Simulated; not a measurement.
**Decaying states in the gap of CICl2F**

A new crystal, CICl2F: structure, gap and complex bands. It is built by putting I for part of the F in the CCl2F2 structure of space group Fdd2, with the volume rescaled by atomic radii. The parent structure comes from the Materials Project.

Program: an electronic-structure code. Level of theory: LDA DFT, plane waves, PAW files, in the first sound run; inputs show where later runs differ. Results are calculated unless marked as measured.

The structure was built from a prototype and need not be the compound's stable phase.

## Step 1: The structure

The structure is monoclinic, space group C2 (No. 5). The conventional cell has a = 11.516 Å, b = 5.774 Å, c = 10.288 Å, α = 90.00°, β = 124.03°, γ = 90.00°. Nearest to C lie 2 F at 1.52 Å and 2 Cl at 1.97 Å. Nearest to C lie 2 I at 1.52 Å and 2 Cl at 1.97 Å. Cl has 1 C at 1.97 Å nearest. Nearest to Cl lie 1 C at 1.97 Å. Nearest to F lie 1 C at 1.52 Å. Nearest to I lie 1 C at 1.52 Å and 1 I at 2.44 Å. It derives from CCl2F2. I for part of the F in the CCl2F2 structure of space group Fdd2. Farther neighbours and most contacts between anions are not listed.

## Step 2: Relaxing the new crystal

The substituted atoms don't fit the parent's cell, so cell and atoms relax together. A small smearing keeps the run stable in case the gap closes on the way.

The input, input.yaml:

```yaml
crystal:
  lattice:
    - [0.0, 8.5263154519, 2.8871135766]
    - [5.757956966, 0.0, 2.8871135766]
    - [5.757956966, 8.5263154519, 0.0]
  atoms:
    - { symbol: C, position: [0.00358541, 0.00358541, 0.99641459] }
    - { symbol: C, position: [0.25358541, 0.25358541, 0.24641459] }
    - { symbol: Cl, position: [0.36041003, 0.02459761, 0.7132629] }
    - { symbol: Cl, position: [0.02459761, 0.36041003, 0.90172946] }
    - { symbol: Cl, position: [0.34827054, 0.5367371, 0.22540239] }
    - { symbol: Cl, position: [0.5367371, 0.34827054, 0.88958997] }
    - { symbol: F, position: [0.82164398, 0.87181746, 0.04660717] }
    - { symbol: F, position: [0.87181746, 0.82164398, 0.25993139] }
    - { symbol: I, position: [0.99006861, 0.20339283, 0.37818254] }
    - { symbol: I, position: [0.20339283, 0.99006861, 0.42835602] }
kpoints:
  mp_grid: { grid: [4, 4, 4] }
scf:
  occupations: { method: gaussian, width: 0.03 }
hamiltonian:
  xc: lda
output:
  forces: true
  stress: true
relax:
  f_tol: 0.02
  max_steps: 60
  cell: {}
```

The run is started by

```
> dft run input.yaml --threads 2 --pin off --max-ram 4096MiB --backend cpu --events-out ev --progress --plain --runs-dir out
```

Numbers of over 12 decimals in the logs are rounded to 6 here.

What it wrote:

```text
Engine: dft, aarch64-unknown-linux-gnu
Pseudopotentials: kind: paw
Pseudopotential: C, paw, valence charge 4, recommended cutoff 420 eV (normal), C.paw
Pseudopotential: Cl, paw, valence charge 7, recommended cutoff 420 eV (normal), Cl.paw
Pseudopotential: F, paw, valence charge 7, recommended cutoff 420 eV (normal), F.paw
Pseudopotential: I, paw, valence charge 17, recommended cutoff 420 eV (normal), I.paw
Functional definition: SPW92
  exchange = slater_x
  correlation = pw_c
Crystal: 10 atoms, lattice volume = 283.481 Å³
Basis set: ecut = 420 eV, 5567 PW (Γ)
Bands: 52, of which v1, the nominal top of the filled ones, is band 42 counted from 1 (41 counted from 0)
Symmetry: 2 space group operations
Space group: C2 (ITA 5), of the structure as read, at distance tolerance 6.6e-5 Å
k-points: 24 of 64 (time reversal used)
Non-local potential: C, projectors of the file, l = 0: 2, l = 1: 2, l = 2: 1
Non-local potential: Cl, projectors of the file, l = 0: 2, l = 1: 2, l = 2: 2
Non-local potential: F, projectors of the file, l = 0: 2, l = 1: 2, l = 2: 1
Non-local potential: I, projectors of the file, l = 0: 2, l = 1: 2, l = 2: 2, l = 3: 2
PAW form: soft (Blöchl's): semilocal exchange-correlation on the pseudo side does not see the compensation charge
PAW frozen core: C, regenerated for the run's functional, and the local potential with it (the file was generated under x = pbe(κ = 0.804, μ = 0.219515), c = pbe(β = 0.066725))
PAW frozen core: Cl, regenerated for the run's functional, and the local potential with it (the file was generated under x = pbe(κ = 0.804, μ = 0.219515), c = pbe(β = 0.066725))
PAW frozen core: F, regenerated for the run's functional, and the local potential with it (the file was generated under x = pbe(κ = 0.804, μ = 0.219515), c = pbe(β = 0.066725))
PAW frozen core: I, regenerated for the run's functional, and the local potential with it (the file was generated under x = pbe(κ = 0.804, μ = 0.219515), c = pbe(β = 0.066725))
PAW one-centre angular grid: C, 110 points (default); XC on 64 Gauss nodes
PAW one-centre angular grid: Cl, 110 points (default); XC on 64 Gauss nodes
PAW one-centre angular grid: F, 110 points (default); XC on 64 Gauss nodes
PAW one-centre angular grid: I, 590 points (default); XC on 64 Gauss nodes
Initial density: superposition of atomic densities (neutral atoms: chi_scale 0, normalization atom), corrected by the library's trained network
Initial wavefunctions: pseudopotential atomic-orbital guess
Functional: x = slater, c = lda
SCF iter   1: F=—  HF=-20940.998802 eV  |F-HF|=—  |Δ(HF+E_count)|=         —  Δρ=1.30e-2  dr2=8.09e-1  ethr=1.77e-3  ⟨swp⟩=10.2  Hψ=6629  notcnv=0  defer=24
preconditioner: auto → Resta (q_TF=auto, 2.228 Å⁻¹)  ε∞=3.6  [insulator: Δε(μ)=1.095 eV  Ē_g=10.412 eV  σ=0.030 eV  W_gap=1.00  n_scr=52 (ndim 8)  ℏωp=16.8 eV  f_vac=0.238  D(μ)=0.00/eV (n_scr^D=0)  ε∞_Penn≈3.6]
SCF iter   2: F=—  HF=-20940.783148 eV  |F-HF|=—  |Δ(HF+E_count)|=   2.16e-1  Δρ=5.65e-3  dr2=1.41e-1  ethr=9.63e-4  ⟨swp⟩=3.5  Hψ=2234  notcnv=0  defer=104
SCF iter   3: F=—  HF=-20940.737418 eV  |F-HF|=—  |Δ(HF+E_count)|=   4.57e-2  Δρ=2.95e-3  dr2=3.58e-2  ethr=1.67e-4  ⟨swp⟩=3.0  Hψ=2149  notcnv=0  defer=104
SCF iter   4: F=—  HF=-20940.727222 eV  |F-HF|=—  |Δ(HF+E_count)|=   1.02e-2  Δρ=1.31e-3  dr2=5.09e-3  ethr=4.27e-5  ⟨swp⟩=2.9  Hψ=2372  notcnv=0  defer=103
SCF iter   5: F=—  HF=-20940.726594 eV  |F-HF|=—  |Δ(HF+E_count)|=   6.27e-4  Δρ=5.34e-4  dr2=1.10e-3  ethr=6.06e-6  ⟨swp⟩=2.0  Hψ=2039  notcnv=0  defer=103
SCF iter   6: F=—  HF=-20940.726604 eV  |F-HF|=—  |Δ(HF+E_count)|=   9.65e-6  Δρ=1.56e-4  dr2=1.07e-4  ethr=1.31e-6  ⟨swp⟩=2.0  Hψ=1748  notcnv=0  defer=103
SCF iter   7: F=—  HF=-20940.726631 eV  |F-HF|=—  |Δ(HF+E_count)|=   2.70e-5  Δρ=4.38e-5  dr2=7.69e-6  ethr=1.27e-7  ⟨swp⟩=2.0  Hψ=1876  notcnv=0  defer=103
SCF iter   8: F=—  HF=-20940.726591 eV  |F-HF|=—  |Δ(HF+E_count)|=   4.00e-5  Δρ=1.32e-5  dr2=7.38e-7  ethr=9.16e-9  ⟨swp⟩=2.0  Hψ=1892  notcnv=0  defer=103
SCF iter   9: F=-20940.726592 eV  HF=-20940.726592 eV  |F-HF|=1.01e-9  |Δ(HF+E_count)|=   6.52e-7  Δρ=4.49e-6  dr2=7.49e-8  ethr=1.19e-10  ⟨swp⟩=3.6  Hψ=5345  notcnv=0
SCF 1 converged in 9 iterations: F = -20940.726592 eV  dr2 = 7.49e-8
  greatest PAW one-centre occupation: 1.001 electrons in one spin orbital (limit 2), on the I atom at site 9 (counted from 0), in its partial waves of l = 2
relax step   1: F+E_penalty+E_count = -20940.72659176 eV  Δ(F+E_penalty+E_count) = +0.000e0 eV  max|allowed force component| = 3.699e1 eV/Å  Δτ_max = 0.0000 Å  P = +18.242 GPa  Ω = 283.481 Å³  (9 SCF iters, dr2 threshold 1.00e-7 eV, accepted)
Crystal: 10 atoms, lattice volume = 285.277 Å³
Basis set: ecut = 420 eV, 5593 PW (Γ)
Initial density: handed on by an earlier stage of this run
Initial wavefunctions: those handed on with the density
SCF iter   1: F=—  HF=-20954.291938 eV  |F-HF|=—  |Δ(HF+E_count)|=         —  Δρ=3.12e-2  dr2=3.54e0  ethr=3.10e-3  ⟨swp⟩=7.7  Hψ=5503  notcnv=0  defer=10
preconditioner: auto → Resta (q_TF=auto, 2.225 Å⁻¹)  ε∞=3.4  [insulator: Δε(μ)=1.187 eV  Ē_g=10.943 eV  σ=0.030 eV  W_gap=1.00  n_scr=52 (ndim 8)  ℏωp=17.0 eV  f_vac=0.218  D(μ)=0.00/eV (n_scr^D=0)  ε∞_Penn≈3.4]
SCF iter   2: F=—  HF=-20953.424516 eV  |F-HF|=—  |Δ(HF+E_count)|=   8.67e-1  Δρ=1.01e-2  dr2=1.73e-1  ethr=3.10e-3  ⟨swp⟩=4.0  Hψ=2406  notcnv=0  defer=132
SCF iter   3: F=—  HF=-20953.380587 eV  |F-HF|=—  |Δ(HF+E_count)|=   4.39e-2  Δρ=4.61e-3  dr2=2.53e-2  ethr=2.06e-4  ⟨swp⟩=3.0  Hψ=2222  notcnv=0  defer=132
SCF iter   4: F=—  HF=-20953.375469 eV  |F-HF|=—  |Δ(HF+E_count)|=   5.12e-3  Δρ=1.74e-3  dr2=4.87e-3  ethr=3.01e-5  ⟨swp⟩=2.1  Hψ=1946  notcnv=0  defer=132
SCF iter   5: F=—  HF=-20953.374384 eV  |F-HF|=—  |Δ(HF+E_count)|=   1.08e-3  Δρ=5.00e-4  dr2=5.96e-4  ethr=5.80e-6  ⟨swp⟩=2.0  Hψ=1888  notcnv=0  defer=132
SCF iter   6: F=—  HF=-20953.374228 eV  |F-HF|=—  |Δ(HF+E_count)|=   1.56e-4  Δρ=1.51e-4  dr2=9.57e-5  ethr=7.09e-7  ⟨swp⟩=2.0  Hψ=1616  notcnv=0  defer=132
SCF iter   7: F=—  HF=-20953.374213 eV  |F-HF|=—  |Δ(HF+E_count)|=   1.51e-5  Δρ=4.20e-5  dr2=1.14e-5  ethr=1.14e-7  ⟨swp⟩=2.0  Hψ=1880  notcnv=0  defer=132
SCF iter   8: F=-20953.374213 eV  HF=-20953.374213 eV  |F-HF|=5.00e-8  |Δ(HF+E_count)|=   3.47e-7  Δρ=1.15e-5  dr2=7.38e-7  ethr=1.19e-9  ⟨swp⟩=3.5  Hψ=4979  notcnv=0
SCF 2 converged in 8 iterations: F = -20953.374213 eV  dr2 = 7.38e-7
  greatest PAW one-centre occupation: 1.000 electrons in one spin orbital (limit 2), on the I atom at site 9 (counted from 0), in its partial waves of l = 2
[...]
relax step  29: F+E_penalty+E_count = -20959.18512341 eV  Δ(F+E_penalty+E_count) = -1.873e-3 eV  max|allowed force component| = 3.242e-2 eV/Å  Δτ_max = 0.0489 Å  P = -0.064 GPa  Ω = 254.441 Å³  energy of the carried Pulay correction = +1.792e-2 eV  (8 SCF iters, dr2 threshold 2.83e-8 eV, rejected (line search))
relax step  30: F+E_penalty+E_count = -20959.18542962 eV  Δ(F+E_penalty+E_count) = -2.179e-3 eV  max|allowed force component| = 1.038e-2 eV/Å  Δτ_max = 0.0237 Å  P = -0.006 GPa  Ω = 254.821 Å³  energy of the carried Pulay correction = +1.731e-2 eV  (10 SCF iters, accepted)
relax step  31: F+E_penalty+E_count = -20959.18581517 eV  Δ(F+E_penalty+E_count) = -3.855e-4 eV  max|allowed force component| = 3.313e-3 eV/Å  Δτ_max = 0.0114 Å  P = -0.002 GPa  Ω = 254.626 Å³  energy of the carried Pulay correction = +1.762e-2 eV  (9 SCF iters, accepted)
relax step  32: F+E_penalty+E_count = -20959.18950070 eV  Δ(F+E_penalty+E_count) = -3.686e-3 eV  max|allowed force component| = 1.314e-2 eV/Å  Δτ_max = 0.0000 Å  P = +0.015 GPa  Ω = 254.626 Å³  stress off target by 2.05e-1 GPa  SCF on the basis re-selected at this cell (its energy is not comparable with the rows above)  (7 SCF iters)
relax step  33: F+E_penalty+E_count = -20959.19535695 eV  Δ(F+E_penalty+E_count) = -5.856e-3 eV  max|allowed force component| = 1.755e-2 eV/Å  Δτ_max = 0.0232 Å  P = +0.048 GPa  Ω = 253.547 Å³  energy of the carried Pulay correction = +1.748e-3 eV  (7 SCF iters, dr2 threshold 1.06e-7 eV, accepted)
relax step  34: F+E_penalty+E_count = -20959.19850893 eV  Δ(F+E_penalty+E_count) = -3.152e-3 eV  max|allowed force component| = 9.411e-3 eV/Å  Δτ_max = 0.0437 Å  P = -0.014 GPa  Ω = 253.964 Å³  energy of the carried Pulay correction = +1.654e-3 eV  (7 SCF iters, dr2 threshold 6.70e-8 eV, accepted)
relax step  35: F+E_penalty+E_count = -20959.19883216 eV  Δ(F+E_penalty+E_count) = -3.232e-4 eV  max|allowed force component| = 5.933e-2 eV/Å  Δτ_max = 0.0673 Å  P = -0.053 GPa  Ω = 252.897 Å³  energy of the carried Pulay correction = +3.274e-3 eV  (12 SCF iters, rejected (line search))
relax step  36: F+E_penalty+E_count = -20959.20006899 eV  Δ(F+E_penalty+E_count) = -1.560e-3 eV  max|allowed force component| = 3.441e-2 eV/Å  Δτ_max = 0.0328 Å  P = +0.004 GPa  Ω = 253.115 Å³  energy of the carried Pulay correction = +2.944e-3 eV  (11 SCF iters, accepted)
relax step  37: F+E_penalty+E_count = -20959.20006681 eV  Δ(F+E_penalty+E_count) = +2.182e-6 eV  max|allowed force component| = 1.884e-2 eV/Å  Δτ_max = 0.0152 Å  P = +0.004 GPa  Ω = 253.391 Å³  energy of the carried Pulay correction = +2.621e-3 eV  (7 SCF iters, dr2 threshold 7.40e-8 eV, accepted)
relax step  38: F+E_penalty+E_count = -20959.20067822 eV  Δ(F+E_penalty+E_count) = -6.114e-4 eV  max|allowed force component| = 1.901e-2 eV/Å  Δτ_max = 0.0000 Å  P = +0.005 GPa  Ω = 253.391 Å³  stress off target by 7.62e-2 GPa  SCF on the basis re-selected at this cell (its energy is not comparable with the rows above)  (6 SCF iters)
relax step  39: F+E_penalty+E_count = -20959.20180778 eV  Δ(F+E_penalty+E_count) = -1.130e-3 eV  max|allowed force component| = 1.078e-2 eV/Å  Δτ_max = 0.0168 Å  P = +0.004 GPa  Ω = 253.333 Å³  energy of the carried Pulay correction = +1.826e-4 eV  (8 SCF iters, dr2 threshold 1.45e-8 eV, accepted)
iter 1 solved again at ethr=5.99e-7 eV; its pass at ethr=3.10e-3 eV (dr2=5.03e-4 eV) is discarded
SCF iter   1: F=—  HF=-20959.201476 eV  |F-HF|=—  |Δ(HF+E_count)|=         —  Δρ=1.42e-4  dr2=1.45e-6  ethr=5.99e-7  ⟨swp⟩=4.0  Hψ=9468  notcnv=0
preconditioner: auto → Resta (q_TF=auto, 2.270 Å⁻¹)  ε∞=3.4  [insulator: Δε(μ)=2.414 eV  Ē_g=11.750 eV  σ=0.030 eV  W_gap=1.00  n_scr=46 (ndim 8)  ℏωp=18.1 eV  f_vac=0.164  D(μ)=0.00/eV (n_scr^D=0)  ε∞_Penn≈3.4]
SCF iter   2: F=—  HF=-20959.201745 eV  |F-HF|=—  |Δ(HF+E_count)|=   2.68e-4  Δρ=7.17e-5  dr2=3.66e-7  ethr=1.72e-9  ⟨swp⟩=2.3  Hψ=1870  notcnv=0
SCF iter   3: F=—  HF=-20959.201771 eV  |F-HF|=—  |Δ(HF+E_count)|=   2.59e-5  Δρ=1.88e-6  dr2=7.85e-9  ethr=4.36e-10  ⟨swp⟩=1.6  Hψ=1265  notcnv=0
SCF iter   4: F=—  HF=-20959.201771 eV  |F-HF|=—  |Δ(HF+E_count)|=  1.82e-10  Δρ=5.08e-7  dr2=5.79e-10  ethr=9.34e-12  ⟨swp⟩=2.0  Hψ=1938  notcnv=0
SCF iter   5: F=-20959.201771 eV  HF=-20959.201771 eV  |F-HF|=2.55e-11  |Δ(HF+E_count)|=  5.46e-11  Δρ=2.61e-7  dr2=8.94e-11  ethr=1.00e-12  ⟨swp⟩=5.0  Hψ=4306  notcnv=0
SCF 40 converged in 5 iterations: F = -20959.201771 eV  dr2 = 8.94e-11
relax step  40: F+E_penalty+E_count = -20959.20177051 eV  Δ(F+E_penalty+E_count) = +3.728e-5 eV  max|allowed force component| = 1.086e-2 eV/Å  Δτ_max = 0.0000 Å  P = +0.004 GPa  Ω = 253.333 Å³  stress off target by 3.81e-2 GPa  SCF on the basis re-selected at this cell (its energy is not comparable with the rows above)  (5 SCF iters)
basis re-selected at this cell: Δ(F+E_penalty+E_count) = +3.728e-5 eV, ΔP = +0.000 GPa vs the last step (what re-selecting the basis moved, of the pressure what is left beyond the Pulay correction that the steps carried, after the strain that the cell walked since its last selection, with what the two solves' SCF thresholds leave and, on support functions, any second-order correction that the steps lacked; it is no m [...]
SCF converged after 5 iterations
Free energy (F): -20959.201771 eV
Harris-Foulkes:  -20959.201771 eV  (|F-HF|=2.55e-11)
Internal energy: -20959.201771 eV  (E = F + TS)
E sigma→0 (E₀):  -20959.201771 eV
Fermi energy:    3.518285 eV
--- Per-component energies (eV) ---
  E_band       = -1184.426366
  E_kinetic    = 1605.700344
  E_local      = -7927.306460  (includes V_loc(G=0)·N_el)
  E_nonlocal   = 154.783619
  E_hartree    = 3506.521709
  E_xc         = -922.704733
  E_vxc        = -1054.540056  (∫ρ·V_xc dr)
  E_paw        = -12375.798365  (= ΣΔE_a)
  E_vpaw       = -976.111774  (= ΣTr[D̂ρ^β])
  E_aug_tail   = 0.004499  (compensation charges beyond the density's cutoff)
  E_ewald      = -5003.078947
  E_core_change = 2.676565  (= ΣΔE_core)
  E_smearing   = -0.000000  (= −TS)
  E_closure    = 0.000000  (closes the sum)
  Σ components = -20959.201771   (vs F -20959.201771, Δ=0.00e0)
--- Forces (eV/Å), atoms counted from 1 ---
  atom   1  C      0.00000000     0.00000000    -0.00081437
  atom   2  C      0.00000000     0.00000000    -0.00150117
  atom   3  Cl    -0.00015816    -0.00112117     0.00000795
  atom   4  Cl     0.00015816     0.00112117     0.00000795
  atom   5  Cl     0.00198332    -0.00181344    -0.00017166
  atom   6  Cl    -0.00198332     0.00181344    -0.00017166
  atom   7  F      0.00313304    -0.01086187     0.00206956
  atom   8  F     -0.00313304     0.01086187     0.00206956
  atom   9  I     -0.00069930    -0.00093708    -0.00074737
  atom  10  I      0.00069930     0.00093708    -0.00074737
  max |Σ_I F_I| component: 1.42e-6 eV/Å
--- Stress (GPa, compression-positive) ---
       -0.002562       0.027674       0.000000
        0.027674       0.019276       0.000000
        0.000000       0.000000      -0.003884
  P = ⅓ Tr σ = 0.0043 GPa (0.043 kbar)
--- Relaxed structure (36 steps of the walk, 32 accepted, 4 SCFs on fresh bases) ---
  F+E_penalty+E_count = -20959.20177051 eV   max|allowed force component| = 1.086e-2 eV/Å   (the final SCF, on the basis selected at the relaxed cell)
  cell:  # Å, volume = 253.3330 Å³
    - [0.764532, 9.775609, 2.709954]
    - [4.821789, 0.516301, 2.709954]
    - [5.586321, 10.291910, 0.0]
  atoms:
    - { symbol: C, position: [0.068766, 0.068766, 0.931234] }
    - { symbol: C, position: [0.212813, 0.212813, 0.287187] }
    - { symbol: Cl, position: [0.406022, 0.103242, 0.597085] }
    - { symbol: Cl, position: [0.103242, 0.406022, 0.893651] }
    - { symbol: Cl, position: [0.250918, 0.545197, 0.250320] }
    - { symbol: Cl, position: [0.545197, 0.250918, 0.953565] }
    - { symbol: F, position: [0.853322, 0.999877, 0.035501] }
    - { symbol: F, position: [0.999877, 0.853322, 0.111300] }
    - { symbol: I, position: [0.858897, 0.115054, 0.456625] }
    - { symbol: I, position: [0.115054, 0.858897, 0.569424] }
```

Elapsed: 7.8 min, on 2 threads of Arm Neoverse V2, shared host; peak memory 0.63 GiB; 16 min of CPU time.

Relaxation path (22 of 40):

```
step  energy less that of the first step (eV)  largest force component (eV/Å)  pressure (GPa)  volume (Å³)
   1                                   0.0000                         36.9894           18.24       283.48
   3                                 -16.5511                          6.1115            0.40       297.75
   5                                 -18.1047                          1.9168            1.53       285.42
   7                                 -18.3387                          0.4074            0.26       271.49
   8                                 -18.3741                          0.1330            0.05       269.17
  10                                 -18.4096                          0.0432            0.05       266.24
  12                                 -18.4153                          0.1219           -0.22       264.79
  14                                 -18.4194                          0.0322            0.04       264.66
  16                                 -18.4201                          0.0368           -0.02       264.90
  18                                 -18.4199                          0.0305            0.00       265.22
 20*                                 -18.4209                          0.0249           -0.03       265.18
  21                                 -18.4290                          0.0971           -0.15       263.30
  23                                 -18.4414                          0.1622            0.08       260.66
  25                                 -18.4495                          0.2413           -0.38       254.09
  27                                 -18.4521                          0.1271            0.09       253.12
  29                                 -18.4585                          0.0324           -0.06       254.44
  31                                 -18.4592                          0.0033            0.00       254.63
  33                                 -18.4688                          0.0176            0.05       253.55
  34                                 -18.4719                          0.0094           -0.01       253.96
  36                                 -18.4735                          0.0344            0.00       253.11
 38*                                 -18.4741                          0.0190            0.01       253.39
 40*                                 -18.4752                          0.0109            0.00       253.33
```

Relaxation steps marked * repeat the geometry before them on a plane-wave basis chosen anew for their cell, so energy and pressure can jump there. Other such steps can lie between the rows shown. Relaxation steps 25, 27, 29, 35 were tried and not accepted.

Forces are held to the 2 operations that the run works with; a distortion that breaks them can't arise in this run.

```
     cell as run  before   after   change
           a (Å)   9.002  10.173  +13.0 %
           b (Å)   6.441   5.555  -13.8 %
           c (Å)  10.288  11.710  +13.8 %
           α (°)   59.98   60.28   +0.5 %
           β (°)   38.28   28.31  -26.1 %
           γ (°)   81.73   73.47  -10.1 %
volume (Å³/atom)   28.35   25.33  -10.6 %
```

The atoms that moved most (Å, as changes of fractional coordinates times the final cell):

```
atom      dx      dy      dz  length
 Cl4   0.235   0.709   0.337   0.819
 Cl3  -0.235  -0.709   0.337   0.819
 I10   0.088   0.521  -0.595   0.795
  I9  -0.088  -0.521  -0.595   0.795
  F7   0.580   0.261   0.433   0.769
  F8  -0.580  -0.261   0.433   0.769
 Cl5   0.106  -0.691  -0.241   0.739
 Cl6  -0.106   0.691  -0.241   0.739
```

Numbers from this step:

- free energy: -20959.2018 eV
- Fermi energy: 3.518 eV
- pressure: 0.004277 GPa

The largest force component on a free atom ends at 0.011 eV/Å.

(Part 1 of 3 ends here.)

[Logs are printed without paths, hosts, clocks, repeated set-up lines and the standing remarks that a program may print on its own settings, such as how far it seeks lower states.]

[Hosts, paths, dates, database ids (printed as entryN), source tags and the programs' standing remarks are cut or masked in the printed files.]

[New means built here by substitution; the compound itself may be known and measured.]
